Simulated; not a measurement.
# Ru-Os-Os-Os-Ru stack of (111) layers: Migdal–Eliashberg transition temperature, part 2 of 2

What Tc do the phonons of Ru-Os-Os-Os-Ru stack of (111) layers give, and how does it depend on μ*? The cell shown first is a relaxed one, from steps not shown here.

DFT PBEsol, scalar-relativistic, plane waves, PAW; PAW set soft_1.

So far, log mean phonon energy ħω_log (meV): step 2 (coupling and resistivity: q 3×3×1, k 9×9×1, scattering …) 17.7.

In doubt: the program doubts the meshes or the phonons of the coupling sums, which bears on λ, Tc and transport values.

### 3. Resistivity: scattering mesh 24×24×1

The next rung changes the scattering mesh, which samples the Fermi surface.

Contents of input.yaml:

```yaml
crystal:
  lattice:
    - [2.6773568964, 0.0, 0.0]
    - [-1.3386784482, 2.3186590873, 0.0]
    - [0.0, 0.0, 41.4981374389]
  atoms:
    - { symbol: Ru, position: [0.0, 0.0, 0.1350385765] }
    - { symbol: Os, position: [0.3333333333, 0.6666666667, 0.1854459804] }
    - { symbol: Os, position: [0.6666666667, 0.3333333333, 0.2391561553] }
    - { symbol: Os, position: [0.0, 0.0, 0.2928663301] }
    - { symbol: Ru, position: [0.3333333333, 0.6666666667, 0.3432737341] }
  periodic: [true, true, false]
kpoints:
  mp_grid: { grid: [9, 9, 1] }
hamiltonian:
  xc: pbesol
  pseudopotentials: { kind: paw, paw: { folder: soft_1 }, xc_functional: pbe }
scf:
  occupations: { method: methfessel_paxton, width: 0.2 }
output:
  eigenvalues: true
phonons:
  method: dfpt
  qmesh: [3, 3, 1]
  temperatures: { t_max: 1000, t_step: 50 }
  qpath:
    path:
      - [0.0, 0.0, 0.0]
      - [0.5, 0.0, 0.0]
      - [0.33333333, 0.33333333, 0.0]
      - [0.0, 0.0, 0.0]
    npoints: 10
  electrical_resistivity:
    mesh: [24, 24, 1]
    temperatures: [20.0, 50.0, 77.0, 100.0, 150.0, 200.0, 300.0, 400.0, 600.0, 800.0]
  superconductivity: { mesh: [24, 24, 1] }
```

On the command line:

```bash
dft run input.yaml --threads 4 --pin off --max-ram 12288MiB --backend cpu --events-out ev --progress --plain --runs-dir out
```

Numbers of over 12 decimals in the logs are rounded to 6 here.

What it wrote:

```text
[...]
Crystal: 5 atoms, lattice volume = 257.615 Å³
Basis set: ecut = 420 eV, 5125 PW (Γ), exchange–correlation on 36×36×576 points (8 copies of the dense FFT grid, shifted against one another)
Bands: 48, of which v1, the nominal top of the filled ones, is band 40 counted from 1 (39 counted from 0)
Symmetry: 12 space group operations
k-points: 12 of 81 (irreducible under 6 space group operations, time reversal used)
[...]
SCF iter   1: F=—  HF=-45390.817895 eV  |F-HF|=—  |Δ(HF+E_count)|=         —  Δρ=7.00e-2  dr2=7.34e1  ethr=3.10e-3  ⟨swp⟩=16.1  Hψ=4113  notcnv=0
[...]
SCF iter  14: F=-45387.289600 eV  HF=-45387.289600 eV  |F-HF|=2.91e-10  |Δ(HF+E_count)|=  7.06e-10  S|Δr|=    0.00e0  Δρ=3.81e-8  dr2=5.80e-12  ethr=1.00e-12  ⟨swp⟩=30.0  Hψ=7579  notcnv=0
SCF 1 converged in 14 iterations: F = -45387.289600 eV  dr2 = 5.80e-12
[...]
NSCF: frozen V_eff on 12 k-points
[...]
Bands: 56, of which v1, the nominal top of the filled ones, is band 40 counted from 1 (39 counted from 0)
k-points: 12 of 81
SCF iter   1: F=—  HF=-45390.820341 eV  |F-HF|=—  |Δ(HF+E_count)|=         —  Δρ=6.99e-2  dr2=7.34e1  ethr=3.10e-3  ⟨swp⟩=17.1  Hψ=5860  notcnv=0  defer=16
[...]
SCF iter  14: F=-45387.289600 eV  HF=-45387.289600 eV  |F-HF|=7.06e-10  |Δ(HF+E_count)|=  7.57e-10  S|Δr|=    0.00e0  Δρ=2.96e-8  dr2=2.56e-12  ethr=1.00e-12  ⟨swp⟩=4.4  Hψ=1839  notcnv=0
SCF 2 converged in 14 iterations: F = -45387.289600 eV  dr2 = 2.56e-12
[...]
SCF converged after 14 iterations
[...]
Free energy (F): -45387.289600 eV
[...]
Internal energy: -45387.300054 eV  (E = F + TS)
E sigma→0 (E₀):  -45387.292213 eV
Entropy (-TS):   0.010454 eV (2.091 meV/atom)
Fermi energy:    -4.910880 eV
[...]
--- Band table (eV; the first three rows and the last of 12) ---
  k-point 0: bands = [... 36 lower, -7.1898, -7.1898, -7.0524, -5.1589, -5.1589, -5.0492, -5.0345, -5.0345, ... 12 higher]
  k-point 1: bands = [... 36 lower, -7.2076, -7.0301, -6.8181, -6.0603, -5.7656, -5.5783, -5.4118, -5.0913, ... 12 higher]
  k-point 2: bands = [... 36 lower, -6.8187, -6.6109, -6.3020, -6.2113, -5.7304, -5.4835, -5.4672, -4.9615, ... 12 higher]
  k-point 11: bands = [... 36 lower, -5.9034, -5.9034, -5.4321, -5.1489, -4.1755, -4.1755, -3.1605, -3.1605, ... 12 higher]
  ° read free of the cell's end (the report's vacuum.weakly_bound_levels)
[...]
ASR residual: 5.882e-5 → 0.000e0 eV/Å²; symmetrization residual: 4.172e-7 eV/Å²
[...]
ASR residual per site (eV/Å²): 4.42e-5 5.87e-5 2.82e-5 5.88e-5 4.38e-5
[...]
--- Phonons (arbitrary-q DFPT): 3 irreducible q on the 3×3×1 mesh ---
[...]
interpolated dispersion: 31 rows × 15 modes
[...]
--- Electrical resistivity: potentials and phonons of a 3×3×1 supercell ---
[...]
at the Fermi level of each mesh (of a tensor half of its trace):
[...]
24×24×1                     2.8497              4.7104    0.7859    0.8390          17.662
        12×12×1                     2.4608              4.4389    0.6726    0.6986          17.650
          6×6×1                     2.0290              4.8233    0.5598    0.6172          17.989
  resistivity on the deck's mesh, µΩ·cm:
[...]
20.00     1.1848e-2              no     1.1848e-2     1.1848e-2      0.0000e0       2.6083e-2         1.7090e-2
     50.00      1.2438e0              no      1.2438e0      1.2438e0      0.0000e0        1.9996e0          1.2836e0
     77.00      4.7578e0             yes      4.7578e0      4.7578e0      0.0000e0        6.0959e0          4.7448e0
    100.00      8.5210e0             yes      8.5210e0      8.5210e0      0.0000e0        1.0044e1          8.3970e0
    150.00      1.6820e1             yes      1.6820e1      1.6820e1      0.0000e0        1.8724e1          1.6446e1
    200.00      2.4765e1              no      2.4765e1      2.4765e1      0.0000e0        2.7245e1          2.4175e1
    300.00      4.0083e1              no      4.0083e1      4.0083e1      0.0000e0        4.3886e1          3.9114e1
    400.00      5.4959e1              no      5.4959e1      5.4959e1      0.0000e0        6.0052e1          5.3643e1
    600.00      8.2824e1             yes      8.2824e1      8.2824e1      0.0000e0        9.0693e1          8.0889e1
    800.00      1.0814e2             yes      1.0814e2      1.0814e2      0.0000e0        1.1914e2          1.0567e2
  sheet resistance at 20 K: 0.02855 Ω
[...]
sheet resistance at 50 K: 2.997 Ω
[...]
sheet resistance at 77 K: 11.47 Ω
[...]
sheet resistance at 100 K: 20.53 Ω
[...]
sheet resistance at 150 K: 40.53 Ω
[...]
sheet resistance at 200 K: 59.68 Ω
[...]
sheet resistance at 300 K: 96.59 Ω
[...]
sheet resistance at 400 K: 132.4 Ω
[...]
sheet resistance at 600 K: 199.6 Ω
[...]
sheet resistance at 800 K: 260.6 Ω
[...]
vibrations of 9 cells: unjudged by the run; compare a larger repeat
[...]
--- Superconductivity: potentials and phonons of a 3×3×1 supercell ---
           mesh         λ    ħω_log (meV)  μ* declared at (meV)
        24×24×1    0.7859          17.662               18.630
        12×12×1    0.6726          17.650               18.533
          6×6×1    0.5598          17.989               18.754
  λ by the species' shares of the modes' patterns: Ru 0.2913, Os 0.4946
[...]
0.08     10.543        10.994        10.756        10.414        11.136        10.799         10.787
      0.10      9.258         9.620         9.265         8.996         9.655         9.390          9.380
      0.12      8.026         8.315         7.871         7.669         8.268         8.069          8.059
      0.13      7.433         7.691         7.213         7.042         7.612         7.443          7.434
      0.14      6.857         7.085         6.582         6.440         6.982         6.842          6.833
      0.16      5.759         5.937         5.407         5.315         5.805         5.715          5.705
      0.20      3.811         3.913         3.418         3.398         3.798         3.783          3.769
[...]
vibrations of 9 cells: unjudged by the run; compare a larger repeat
[...]
```

It took 14 min on 4 threads of Arm Neoverse V1, shared host; peak memory 4.1 GiB; 53 min of CPU time.

Numbers from this step:

```
sheet resistance 300K                : 96.59 Ω/square, mean in the plane
resistivity at 300 K                 : 40.08 μΩ cm, mean of the axes, of the whole cell with its vacuum
coupling constant λ                  : 0.7859
density of states at the Fermi level : 2.85 states/eV a spin and cell
log mean phonon energy ħω_log        : 17.66 meV
transport coupling constant λ_tr     : 0.839, 0.839, 0 (xx, yy, zz)
Drude plasma energy                  : 4.71, 4.71, 0 eV (xx, yy, zz), of the whole cell with its vacuum
second-moment phonon energy ħω₂      : 18.63 meV
```

Transition temperatures:

```csv
μ*,McMillan Tc (K),Allen–Dynes Tc (K),isotropic Fermi-surface Tc (K),isotropic full bandwidth Tc (K),anisotropic Fermi-surface Tc (K),anisotropic full bandwidth Tc (K),anisotropic narrow window Tc (K)
0.08,10.5,11,10.8,10.4,11.1,10.8,10.8
0.1,9.26,9.62,9.26,9,9.66,9.39,9.38
0.12,8.03,8.32,7.87,7.67,8.27,8.07,8.06
0.13,7.43,7.69,7.21,7.04,7.61,7.44,7.43
0.14,6.86,7.09,6.58,6.44,6.98,6.84,6.83
0.16,5.76,5.94,5.41,5.32,5.81,5.72,5.71
0.2,3.81,3.91,3.42,3.4,3.8,3.78,3.77
```

The run repeats step 2 in energy and in the log mean phonon energy ħω_log.

### 4. Coupling and resistivity: q 3×3×1, k 12×12×1, scattering 24×24×1

The next rung changes the k mesh of the density and its response.

input.yaml, as its differences from that of step 3:

```diff
@@ -13,3 +13,3 @@
 kpoints:
-  mp_grid: { grid: [9, 9, 1] }
+  mp_grid: { grid: [12, 12, 1] }
 hamiltonian:
```

The mesh is denser.

What it wrote:

```text
[...]
Crystal: 5 atoms, lattice volume = 257.615 Å³
Basis set: ecut = 420 eV, 5125 PW (Γ), exchange–correlation on 36×36×576 points (8 copies of the dense FFT grid, shifted against one another)
Bands: 48, of which v1, the nominal top of the filled ones, is band 40 counted from 1 (39 counted from 0)
Symmetry: 12 space group operations
k-points: 19 of 144 (irreducible under 6 space group operations, time reversal used)
[...]
SCF iter   1: F=—  HF=-45390.823180 eV  |F-HF|=—  |Δ(HF+E_count)|=         —  Δρ=6.98e-2  dr2=7.35e1  ethr=3.10e-3  ⟨swp⟩=16.3  Hψ=6777  notcnv=0
[...]
SCF iter  14: F=-45387.291985 eV  HF=-45387.291985 eV  |F-HF|=5.82e-10  |Δ(HF+E_count)|=  7.42e-10  S|Δr|=    0.00e0  Δρ=3.40e-8  dr2=3.80e-12  ethr=1.00e-12  ⟨swp⟩=30.8  Hψ=11001  notcnv=0
SCF 1 converged in 14 iterations: F = -45387.291985 eV  dr2 = 3.80e-12
[...]
Bands: 56, of which v1, the nominal top of the filled ones, is band 40 counted from 1 (39 counted from 0)
k-points: 19 of 144
SCF iter   1: F=—  HF=-45390.821454 eV  |F-HF|=—  |Δ(HF+E_count)|=         —  Δρ=6.97e-2  dr2=7.33e1  ethr=3.10e-3  ⟨swp⟩=17.6  Hψ=9297  notcnv=0  defer=29
[...]
SCF iter  14: F=-45387.291985 eV  HF=-45387.291985 eV  |F-HF|=4.66e-10  |Δ(HF+E_count)|=   1.24e-9  S|Δr|=    0.00e0  Δρ=2.61e-8  dr2=9.42e-13  ethr=1.00e-12  ⟨swp⟩=4.6  Hψ=2997  notcnv=0
SCF 2 converged in 14 iterations: F = -45387.291985 eV  dr2 = 9.42e-13
[...]
SCF converged after 14 iterations
[...]
Free energy (F): -45387.291985 eV
[...]
Internal energy: -45387.296956 eV  (E = F + TS)
E sigma→0 (E₀):  -45387.293227 eV
Entropy (-TS):   0.004972 eV (0.994 meV/atom)
Fermi energy:    -4.966238 eV
[...]
--- Band table (eV; the first three rows and the last of 19) ---
  k-point 0: bands = [... 36 lower, -7.2005, -7.2005, -7.0726, -5.1848, -5.1848, -5.0601, -5.0561, -5.0561, ... 12 higher]
  k-point 1: bands = [... 36 lower, -7.1476, -7.1404, -6.9906, -5.8023, -5.5014, -5.4807, -5.3093, -5.0797, ... 12 higher]
  k-point 2: bands = [... 36 lower, -7.0260, -6.8474, -6.5639, -6.3669, -6.2316, -5.7024, -5.5657, -5.1384, ... 12 higher]
  k-point 18: bands = [... 36 lower, -5.9209, -5.9209, -5.4568, -5.1740, -4.1973, -4.1973, -3.1789, -3.1789, ... 12 higher]
  ° read free of the cell's end (the report's vacuum.weakly_bound_levels)
  °? not known for the slab's own: over its row's bound_up_to_ev there, or no deeper under its free states than its continued_xc_part_ev in size
[...]
ASR residual: 6.134e-5 → 0.000e0 eV/Å²; symmetrization residual: 5.572e-7 eV/Å²
[...]
ASR residual per site (eV/Å²): 6.11e-5 2.06e-5 7.66e-6 2.08e-5 6.13e-5
[...]
--- Phonons (arbitrary-q DFPT): 3 irreducible q on the 3×3×1 mesh ---
[...]
interpolated dispersion: 31 rows × 15 modes
[...]
--- Electrical resistivity: potentials and phonons of a 3×3×1 supercell ---
[...]
at the Fermi level of each mesh (of a tensor half of its trace):
[...]
24×24×1                     2.7951              4.7091    0.7631    0.8179          17.744
        12×12×1                     2.4468              4.4395    0.6610    0.6888          17.735
          6×6×1                     2.0376              4.8257    0.5562    0.6124          18.058
  resistivity on the deck's mesh, µΩ·cm:
[...]
20.00     1.1364e-2             yes     1.1364e-2     1.1364e-2      0.0000e0       2.4658e-2         1.6514e-2
     50.00      1.2225e0              no      1.2225e0      1.2225e0      0.0000e0        1.9509e0          1.2619e0
     77.00      4.6786e0             yes      4.6786e0      4.6786e0      0.0000e0        5.9630e0          4.6653e0
    100.00      8.3626e0             yes      8.3626e0      8.3626e0      0.0000e0        9.8276e0          8.2399e0
    150.00      1.6467e1             yes      1.6467e1      1.6467e1      0.0000e0        1.8324e1          1.6102e1
    200.00      2.4248e1              no      2.4248e1      2.4248e1      0.0000e0        2.6690e1          2.3672e1
    300.00      3.9326e1              no      3.9326e1      3.9326e1      0.0000e0        4.3095e1          3.8380e1
    400.00      5.4007e1             yes      5.4007e1      5.4007e1      0.0000e0        5.9081e1          5.2721e1
    600.00      8.1641e1             yes      8.1641e1      8.1641e1      0.0000e0        8.9440e1          7.9744e1
    800.00      1.0683e2             yes      1.0683e2      1.0683e2      0.0000e0        1.1767e2          1.0440e2
  sheet resistance at 20 K: 0.02738 Ω
[...]
sheet resistance at 50 K: 2.946 Ω
[...]
sheet resistance at 77 K: 11.27 Ω
[...]
sheet resistance at 100 K: 20.15 Ω
[...]
sheet resistance at 150 K: 39.68 Ω
[...]
sheet resistance at 200 K: 58.43 Ω
[...]
sheet resistance at 300 K: 94.77 Ω
[...]
sheet resistance at 400 K: 130.1 Ω
[...]
sheet resistance at 600 K: 196.7 Ω
[...]
sheet resistance at 800 K: 257.4 Ω
[...]
vibrations of 9 cells: unjudged by the run; compare a larger repeat
[...]
--- Superconductivity: potentials and phonons of a 3×3×1 supercell ---
           mesh         λ    ħω_log (meV)  μ* declared at (meV)
        24×24×1    0.7631          17.744               18.697
        12×12×1    0.6610          17.735               18.605
          6×6×1    0.5562          18.058               18.812
  λ by the species' shares of the modes' patterns: Ru 0.2828, Os 0.4803
[...]
0.08     10.009        10.418        10.181         9.859        10.554        10.226         10.220
      0.10      8.736         9.064         8.714         8.447         9.096         8.827          8.823
      0.12      7.522         7.782         7.350         7.135         7.737         7.525          7.521
      0.13      6.940         7.170         6.709         6.518         7.097         6.912          6.907
      0.14      6.375         6.578         6.096         5.929         6.484         6.326          6.319
      0.16      5.304         5.461         4.959         4.837         5.344         5.235          5.225
      0.20      3.425         3.514         3.058         3.011         3.420         3.392          3.375
[...]
vibrations of 9 cells: unjudged by the run; compare a larger repeat
[...]
```

Elapsed: 21 min, on 4 threads; peak memory 3.5 GiB.

This step gave:

| Quantity | Value |
| --- | --- |
| zero point energy | 0.1487 eV/cell |
| highest frequency, solved or plainly interpolated | 228.7 cm⁻¹ |
| sheet resistance 300K | 94.77 Ω/square, mean in the plane |
| resistivity at 300 K | 39.33 μΩ cm, mean of the axes, of the whole cell with its vacuum |
| coupling constant λ | 0.7631 |
| density of states at the Fermi level | 2.795 states/eV a spin and cell |
| log mean phonon energy ħω_log | 17.74 meV |
| transport coupling constant λ_tr | 0.8179, 0.8179, 0 (xx, yy, zz) |
| Drude plasma energy | 4.709, 4.709, 0 eV (xx, yy, zz), of the whole cell with its vacuum |
| second-moment phonon energy ħω₂ | 18.70 meV |

Transition temperatures:

```csv
μ*,McMillan Tc (K),Allen–Dynes Tc (K),isotropic Fermi-surface Tc (K),isotropic full bandwidth Tc (K),anisotropic Fermi-surface Tc (K),anisotropic full bandwidth Tc (K),anisotropic narrow window Tc (K)
0.08,10,10.4,10.2,9.86,10.6,10.2,10.2
0.1,8.74,9.06,8.71,8.45,9.1,8.83,8.82
0.12,7.52,7.78,7.35,7.13,7.74,7.53,7.52
0.13,6.94,7.17,6.71,6.52,7.1,6.91,6.91
0.14,6.38,6.58,6.1,5.93,6.48,6.33,6.32
0.16,5.3,5.46,4.96,4.84,5.34,5.24,5.23
0.2,3.43,3.51,3.06,3.01,3.42,3.39,3.37
```

The Eliashberg function α²F has structure finer than the step of the table below, so its rows give means over 1 meV, whole bins alone (the curve runs from 0.108 to 27.6 meV). Peaks (meV: height): α²F 12.9: 0.353, 17.0: 0.769, 17.8: 1.05, 18.7: 1.33, 21.3: 0.532, 23.0: 0.480, 26.5: 1.31; α²F tr 17.0: 0.744, 18.7: 1.45, 21.3: 0.712, 23.0: 0.658, 26.5: 1.22.

Table of Eliashberg function α²F by phonon energy; means over each step:

```csv
phonon energy (meV),α²F,α²F tr
1,1.1e-4,0
2,8.0e-4,1.7e-4
3,0.00209,4.0e-4
4,0.00330,9.1e-4
5,0.00453,0.00171
6,0.00516,0.00248
7,0.00712,0.00361
8,0.00940,0.00513
9,0.0112,0.00645
10,0.0163,0.00933
11,0.0242,0.0140
12,0.0450,0.0297
13,0.228,0.191
14,0.269,0.277
15,0.507,0.520
16,0.582,0.605
17,0.642,0.659
18,0.938,1.01
19,0.966,1.04
20,0.584,0.710
21,0.419,0.597
22,0.349,0.505
23,0.426,0.568
24,0.102,0.139
25,0.0221,0.0155
26,0.363,0.308
27,0.430,0.391
```

The Eliashberg function α²F has structure finer than the step of the table below, so its rows give means over 1 meV, whole bins alone (the curve runs from 0.108 to 27.6 meV). Peaks (meV: height): α²F 12.9: 0.353, 17.0: 0.769, 17.8: 1.05, 18.7: 1.33, 21.3: 0.532, 23.0: 0.480, 26.5: 1.31; Ru 18.7: 0.624, 23.0: 0.345, 26.5: 1.06; Os 12.9: 0.318, 17.0: 0.641, 17.8: 0.745, 18.7: 0.704, 20.0: 0.440, 21.3: 0.310, 26.5: 0.252.

Table of Eliashberg function α²F by phonon energy; means over each step:

```csv
phonon energy (meV),α²F,Ru,Os
1,1.1e-4,2.0e-5,8.9e-5
2,8.0e-4,2.2e-4,6.1e-4
3,0.00209,5.6e-4,0.00153
4,0.00330,9.0e-4,0.00244
5,0.00453,0.00123,0.00333
6,0.00516,0.00137,0.00379
7,0.00712,0.00206,0.00504
8,0.00940,0.00278,0.00662
9,0.0112,0.00313,0.00802
10,0.0163,0.00433,0.0120
11,0.0242,0.00597,0.0182
12,0.0450,0.00895,0.0361
13,0.228,0.0269,0.201
14,0.269,0.0579,0.211
15,0.507,0.115,0.393
16,0.582,0.101,0.481
17,0.642,0.114,0.528
18,0.938,0.323,0.615
19,0.966,0.465,0.501
20,0.584,0.213,0.370
21,0.419,0.186,0.232
22,0.349,0.173,0.176
23,0.426,0.304,0.122
24,0.102,0.0742,0.0280
25,0.0221,0.0186,0.00353
26,0.363,0.299,0.0645
27,0.430,0.328,0.102
```

Anisotropic full-bandwidth solution, weighted at the Fermi level. Gaps:

```csv
mu*,T (K),mean gap (meV),5 % (meV),95 % (meV),mean Z
0.1,2.21,1.37,1.07,1.6,1.75
0.1,4.41,1.31,1.02,1.53,1.75
0.1,6.62,1.06,0.83,1.25,1.76
0.1,7.94,0.72,0.564,0.851,1.76
0.13,1.73,1.05,0.797,1.25,1.76
0.13,3.46,1,0.761,1.19,1.76
0.13,5.18,0.813,0.616,0.97,1.76
0.13,6.22,0.551,0.418,0.66,1.76
0.16,1.31,0.782,0.571,0.944,1.76
0.16,2.62,0.746,0.544,0.901,1.76
0.16,3.93,0.603,0.44,0.73,1.76
0.16,4.71,0.408,0.298,0.496,1.76
```

dTc/da2F against phonon energy:

```csv
phonon energy (meV),dTc/da2F (K/meV)
1,-
2,3.28
3,3.99
4,4.25
5,4.28
6,4.19
7,4.06
8,3.90
9,3.74
10,3.59
11,3.43
12,3.29
13,3.15
14,3.01
15,2.89
16,2.78
17,2.67
18,2.56
19,2.47
20,2.38
21,2.30
22,2.21
23,2.14
24,2.07
25,2.00
26,1.93
27,1.88
```

The share of the Fermi-level states by lambda of a state:

```csv
lambda of a state,share of the Fermi-level states
0.450,6.0e-4
0.472,0
0.495,0.0017
0.517,3.0e-4
0.539,0.0179
0.562,0.0354
0.584,0.0228
0.606,0.0036
0.629,0.0218
0.651,0.0111
0.673,0.103
0.696,0.126
0.718,0.0201
0.740,0.163
0.763,0.0049
0.785,0.0267
0.807,0.0637
0.830,0.153
0.852,0.0265
0.874,0.0812
0.897,0.0613
0.919,0.0013
0.941,0.0284
0.963,0.0248
```

Against step 3 (now k-mesh 12×12×1), the log mean phonon energy ħω_log stays at 17.7 meV, the free energy moves by -0.5 meV an atom and the coupling constant λ goes from 0.786 to 0.763.

### 5. Outcome

| Property | Result |
| --- | --- |
| meshes | q 3×3×1, k 12×12×1, scattering 24×24×1 |
| coupling constant λ | 0.763 |
| log mean phonon energy ħω_log | 17.7 meV |
| Allen–Dynes Tc at μ* = 0.1 | 9.06 K |
| Allen–Dynes Tc at μ* = 0.13 | 7.17 K |
| anisotropic Eliashberg Tc at μ* = 0.1 | 8.83 K |
| anisotropic Eliashberg Tc at μ* = 0.13 | 6.91 K |

In words: In the last run (PBEsol, q 3×3×1, k 12×12×1, scattering 24×24×1), with λ = 0.76 and ħω_log = 17.7 meV, Tc at μ* = 0.13 is 6.9 K by McMillan's formula, 7.2 K by Allen and Dynes's and 6.9 K by the anisotropic Eliashberg equations. Raising μ* from 0.10 to 0.16 lowers the Allen–Dynes value from 9.1 to 5.5 K. The mean gap at a quarter of Tc gives 2Δ/k_B Tc = 3.53, against 3.53 in weak-coupling theory. The gap spreads from 0.80 to 1.2 meV over nine tenths of the Fermi surface. By the run's own test λ is not converged in the fine mesh: it moves by 13 % between the two finest. The run's transport test calls it not converged in the mesh; ρ(300 K) moves by 2 % in the component that moves most. In 3 of the runs shown, the last among them, the interpolated phonons dip below zero somewhere, which the program warns of. Over the runs, λ takes the values 0.820, 0.786 and 0.763, in the order shown. No spin–orbit coupling, which matters for Os. The structure is a hand-built model. μ* is a typed number, phonons are harmonic, and spin fluctuations are left out; at μ* = 0.13 McMillan's formula turns 1 % in λ into about 2.5 % in Tc.

[Logs are printed without paths, hosts, clocks, repeated set-up lines and the standing remarks that a program may print on its own settings, such as how far it seeks lower states.]

[Hosts, paths, dates, database ids (printed as entryN), source tags and the programs' standing remarks are cut or masked in the printed files.]
